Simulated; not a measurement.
# Residual resistivity of an alloy: Cu(111) with 4 layers of random Cu-Cr, 2x2

How strongly does chemical disorder scatter in Cu(111) with 4 layers of random Cu-Cr, 2x2?

Method: plane-wave DFT, PBE, PAW files; ballistic transport by layer matching (Landauer), zero bias; PAW set soft_1.

Report form: the programs' logs are mostly left out.

### Step 1. Set-up

The cell holds 40 atoms: 32 Cu and 8 Cr. Cell: a = 5.112 Å, b = 5.112 Å, c = 20.923 Å, α = 93.5°, β = 86.5°, γ = 120.0°. It derives from Cu. Regions: lead, 24 atoms (24 Cu); scattering region, 16 atoms (8 Cr and 8 Cu). The structure is stacked along c, and the current runs across the ab planes.

### Step 2. With 4 alloy layers

In 4 layers a share of 0.5 of the sites is given to Cr at random. The layers about the cell's end stay perfect and serve as the lead. Disorder leaves little or no symmetry, which makes such runs dear. Energies from -0.05 to 0.05 eV in steps of 0.05 eV are too few for the program's thermal sum, so it prints no conductance; for a metal the transmission near the Fermi level serves, at a fraction of the cost.

Contents of input.yaml:

```yaml
crystal:
  lattice:
    - [5.1123254594, 0.0, 0.0]
    - [-2.5561627297, 4.4274037203, 0.0]
    - [1.2780813649, -0.73790062, 20.8709812911]
  atoms:
    - { symbol: Cu, position: [0.9916666667, 0.0083333333, 0.05] }
    - { symbol: Cu, position: [0.9916666667, 0.5083333333, 0.05] }
    - { symbol: Cu, position: [0.4916666667, 0.0083333333, 0.05] }
    - { symbol: Cu, position: [0.4916666667, 0.5083333333, 0.05] }
    - { symbol: Cu, position: [0.1416666667, 0.3583333333, 0.15] }
    - { symbol: Cu, position: [0.1416666667, 0.8583333333, 0.15] }
    - { symbol: Cu, position: [0.6416666667, 0.3583333333, 0.15] }
    - { symbol: Cu, position: [0.6416666667, 0.8583333333, 0.15] }
[... 28 atom lines left out ...]
    - { symbol: Cu, position: [0.8416666667, 0.1583333333, 0.95] }
    - { symbol: Cu, position: [0.8416666667, 0.6583333333, 0.95] }
    - { symbol: Cu, position: [0.3416666667, 0.1583333333, 0.95] }
    - { symbol: Cu, position: [0.3416666667, 0.6583333333, 0.95] }
kpoints:
  mp_grid: { grid: [5, 5, 1] }
hamiltonian:
  xc: pbe
  pseudopotentials: { kind: paw, paw: { folder: soft_1 } }
scf:
  occupations: { method: fermi_dirac, width: 0.1 }
output:
  transmission:
    leads: [[0, 4]]
    kmesh: [10, 10]
    e_range: [-0.05, 0.05]
    de: 0.05
  write_potential: true
  write_density: true
  volumetric_format: npy
```

Started as:

```
$ dft run input.yaml --threads 4 --pin off --max-ram 15360MiB --backend cpu --events-out ev --progress --plain --runs-dir out
```

The job ended after 15 min (4 threads of Arm Neoverse N1, shared host; peak memory 4.8 GiB; 51 min of CPU time).

This run has no spin polarisation, although Cr can carry a moment.

This step gave:

```yaml
free_energy: -239021.4475 eV
energy_at_zero_smearing: -239020.9850 eV
fermi_energy: 16.87 eV
cell_area: 22.63 Å²
transmission_per_spin_nearest_the_fermi_level: 0.9915
open_channels_per_spin_nearest_the_fermi_level: 3.21
step_of_the_lead_s_potential: 11.2 meV
```

Per spin. The transmission, zone mean by energy, zero at the Fermi level:

| energy (eV) | transmission, zone mean |
| --- | --- |
| -0.0500 | 0.960 |
| 0.0000 | 0.992 |
| 0.0500 | 0.981 |

Per spin. Table of open channels, zone mean, lead by energy, zero at the Fermi level:

```
energy (eV)  open channels, zone mean, lead
    -0.0500                            3.21
     0.0000                            3.21
     0.0500                            3.19
```

Transmission over k1 and k2. At 0.0000 eV from the Fermi level.

Ten even steps from '0' (0.14) to '9' (1.59):
```
6842576525
4510146743
3416437475
8458768669
9879606978
8966867854
3574734614
4347641015
6525675248
6886797688
```
Columns: k1 (b1) from -0.5 to 0.4; rows upwards: k2 (b2) from -0.5 to 0.4.

Open channels over k1 and k2. At 0.0000 eV from the Fermi level.

Ten even steps from '_' (3.00) to '@' (4.00):
```
__@@______@@________
____@@____@@________
______@@__@@________
____________________
@@@@@@@@______@@@@@@
____________________
__________@@__@@____
__________@@____@@__
__________@@______@@
@@________@@________
```
Columns: k1 (b1) from -0.5 to 0.4; rows upwards: k2 (b2) from -0.5 to 0.4.

Over the solved energies the transmission per spin lies between 0.960 and 0.992, out of 3.20 channels of the lead on average (up to 3.21).

### Step 3. With 8 alloy layers

In 8 layers a share of 0.5 of the sites is given to Cr at random. A fresh draw is used; the growth of the resistance with length is what counts.

System of this step: Cu(111) with 8 layers of random Cu-Cr, 2x2. The cell holds 56 atoms: 40 Cu and 16 Cr. Its edges and angles: a = 5.112 Å, b = 5.112 Å, c = 29.257 Å, α = 87.5°, β = 92.5°, γ = 120.0°. It derives from Cu. Regions: lead, 24 atoms (24 Cu); scattering region, 32 atoms (16 Cu and 16 Cr). The structure is stacked along c, and the current runs across the ab planes.

Contents of input.yaml:

```yaml
crystal:
  lattice:
    - [5.1123254594, 0.0, 0.0]
    - [-2.5561627297, 4.4274037203, 0.0]
    - [-1.2780813649, 0.73790062, 29.2193738075]
  atoms:
    - { symbol: Cu, position: [0.005952381, 0.994047619, 0.0357142857] }
    - { symbol: Cu, position: [0.005952381, 0.494047619, 0.0357142857] }
    - { symbol: Cu, position: [0.505952381, 0.994047619, 0.0357142857] }
    - { symbol: Cu, position: [0.505952381, 0.494047619, 0.0357142857] }
    - { symbol: Cu, position: [0.1845238095, 0.3154761905, 0.1071428571] }
    - { symbol: Cu, position: [0.1845238095, 0.8154761905, 0.1071428571] }
    - { symbol: Cu, position: [0.6845238095, 0.3154761905, 0.1071428571] }
    - { symbol: Cu, position: [0.6845238095, 0.8154761905, 0.1071428571] }
[... 44 atom lines left out ...]
    - { symbol: Cu, position: [0.3273809524, 0.1726190476, 0.9642857143] }
    - { symbol: Cu, position: [0.3273809524, 0.6726190476, 0.9642857143] }
    - { symbol: Cu, position: [0.8273809524, 0.1726190476, 0.9642857143] }
    - { symbol: Cu, position: [0.8273809524, 0.6726190476, 0.9642857143] }
kpoints:
  mp_grid: { grid: [5, 5, 1] }
hamiltonian:
  xc: pbe
  pseudopotentials: { kind: paw, paw: { folder: soft_1 } }
scf:
  occupations: { method: fermi_dirac, width: 0.1 }
output:
  transmission:
    leads: [[0, 4]]
    kmesh: [10, 10]
    e_range: [-0.05, 0.05]
    de: 0.05
  write_potential: true
  write_density: true
  volumetric_format: npy
```

Run time: 27 min. Hardware: 4 threads; peak memory 8 GiB.

Numbers from this step:

| Property | Result |
| --- | --- |
| free energy | -319039.6119 eV |
| energy at zero smearing | -319038.8501 eV |
| Fermi energy | 17.08 eV |
| transmission per spin nearest the Fermi level | 0.6866 |
| step of the lead's potential | 13.4 meV |

Per spin. Table of transmission, zone mean by energy, zero at the Fermi level:

```csv
energy (eV),"transmission, zone mean"
-0.0500,0.685
0.0000,0.687
0.0500,0.687
```

Over the solved energies the transmission per spin lies between 0.685 and 0.687, out of 3.21 channels of the lead on average (up to 3.21).

### Step 4. With 12 alloy layers

In 12 layers a share of 0.5 of the sites is given to Cr at random. A fresh draw is used; the growth of the resistance with length is what counts.

System of this step: Cu(111) with 12 layers of random Cu-Cr, 2x2. The cell holds 72 atoms: 48 Cu and 24 Cr. Cell: a = 5.112 Å, b = 5.112 Å, c = 37.568 Å, α = 90.0°, β = 90.0°, γ = 120.0°. It derives from Cu. Regions: lead, 24 atoms (24 Cu); scattering region, 48 atoms (24 Cr and 24 Cu). The structure is stacked along c, and the current runs across the ab planes.

Contents of input.yaml:

```yaml
crystal:
  lattice:
    - [5.1123254594, 0.0, 0.0]
    - [-2.5561627297, 4.4274037203, 0.0]
    - [0.0, 0.0, 37.567766324]
  atoms:
    - { symbol: Cu, position: [0.0, 0.0, 0.0277777778] }
    - { symbol: Cu, position: [0.0, 0.5, 0.0277777778] }
    - { symbol: Cu, position: [0.5, 0.0, 0.0277777778] }
    - { symbol: Cu, position: [0.5, 0.5, 0.0277777778] }
    - { symbol: Cu, position: [0.1666666667, 0.3333333333, 0.0833333333] }
    - { symbol: Cu, position: [0.1666666667, 0.8333333333, 0.0833333333] }
    - { symbol: Cu, position: [0.6666666667, 0.3333333333, 0.0833333333] }
    - { symbol: Cu, position: [0.6666666667, 0.8333333333, 0.0833333333] }
[... 60 atom lines left out ...]
    - { symbol: Cu, position: [0.3333333333, 0.1666666667, 0.9722222222] }
    - { symbol: Cu, position: [0.3333333333, 0.6666666667, 0.9722222222] }
    - { symbol: Cu, position: [0.8333333333, 0.1666666667, 0.9722222222] }
    - { symbol: Cu, position: [0.8333333333, 0.6666666667, 0.9722222222] }
kpoints:
  mp_grid: { grid: [5, 5, 1] }
hamiltonian:
  xc: pbe
  pseudopotentials: { kind: paw, paw: { folder: soft_1 } }
scf:
  occupations: { method: fermi_dirac, width: 0.1 }
output:
  transmission:
    leads: [[0, 4]]
    kmesh: [10, 10]
    e_range: [-0.05, 0.05]
    de: 0.05
  write_potential: true
  write_density: true
  volumetric_format: npy
```

It took 50 min on 4 threads; peak memory 8.9 GiB; 3.2 h of CPU time.

This step gave:

```
free energy                                   : -399058.1304 eV
energy at zero smearing                       : -399057.1044 eV
Fermi energy                                  : 17.23 eV
transmission per spin nearest the Fermi level : 0.5584
step of the lead's potential                  : 9.1 meV
```

Per spin. Table of transmission, zone mean by energy, zero at the Fermi level:

| energy (eV) | transmission, zone mean |
| --- | --- |
| -0.0500 | 0.558 |
| 0.0000 | 0.558 |
| 0.0500 | 0.561 |

Over the solved energies the transmission per spin lies between 0.558 and 0.561, out of 3.21 channels of the lead on average (up to 3.21).

### Step 5. The fit

This step: plane-wave DFT, PBE, PAW files; ballistic transport by layer matching (Landauer), zero bias; residual resistivity from the slope of the area resistance, atoms on the host's lattice; PAW set soft_1.

This step gave:

```
resistivity           : 134.0 µΩ cm
intercept             : 1.008 fΩ m²
scatter about the fit : 0.07135 fΩ m²
```

Resistance, by row:

| run | length (Å) | T | channels N | RA (fΩ m²) |
| --- | --- | --- | --- | --- |
| n4 | 8.348 | 0.9777 | 3.203 | 2.076 |
| n8 | 16.7 | 0.6864 | 3.21 | 3.346 |
| n12 | 25.05 | 0.5593 | 3.21 | 4.313 |

Table of area resistance by length of the alloy:

```
length of the alloy (Å)  area resistance (fΩ m²)
                   8.35                     2.08
                  16.70                     3.35
                  25.05                     4.31
```

The area resistance goes from 2.1 to 4.3 fΩ m² between 8.3 and 25.0 Å, a slope of 134 µΩ cm.

By hand from the end points: (4.313 − 2.076) fΩ m² / (25.05 − 8.35) Å = 134 µΩ cm, since 1 fΩ m² per Å is 1000 µΩ cm.

### Step 6. Summary of results

| Property | Result |
| --- | --- |
| resistivity from the slope | 134 µΩ cm |
| area resistance over 8.35 Å | 2.08 fΩ m² |
| area resistance over 16.7 Å | 3.35 fΩ m² |
| area resistance over 25.0 Å | 4.31 fΩ m² |

The slope gives 134 µΩ cm. The points scatter by 0.071 fΩ m² about the line, with one random draw a length in a 2x2 cell, so the slope is a rough value. Read with a model of isotropic scattering on a spherical Fermi surface and the lead's 1.1×10¹⁵ S/m², this slope means a mean free path near 5.1 Å (a rough figure, since the alloy's own channel count differs); over these lengths the model's slope is within 3 % of its bulk resistivity, though a free path of a few ångströms strains the picture. The atoms sit on the host's lattice, so scattering by size misfit is left out. With 50 % of Cr, whose own structure is another, this is a hypothetical phase. The runs have no spin polarisation, although Cr can order magnetically, which would change the channels.

[Logs are printed without paths, hosts, clocks, repeated set-up lines and the standing remarks that a program may print on its own settings, such as how far it seeks lower states.]

[Hosts, paths, dates, database ids (printed as entryN), source tags and the programs' standing remarks are cut or masked in the printed files.]
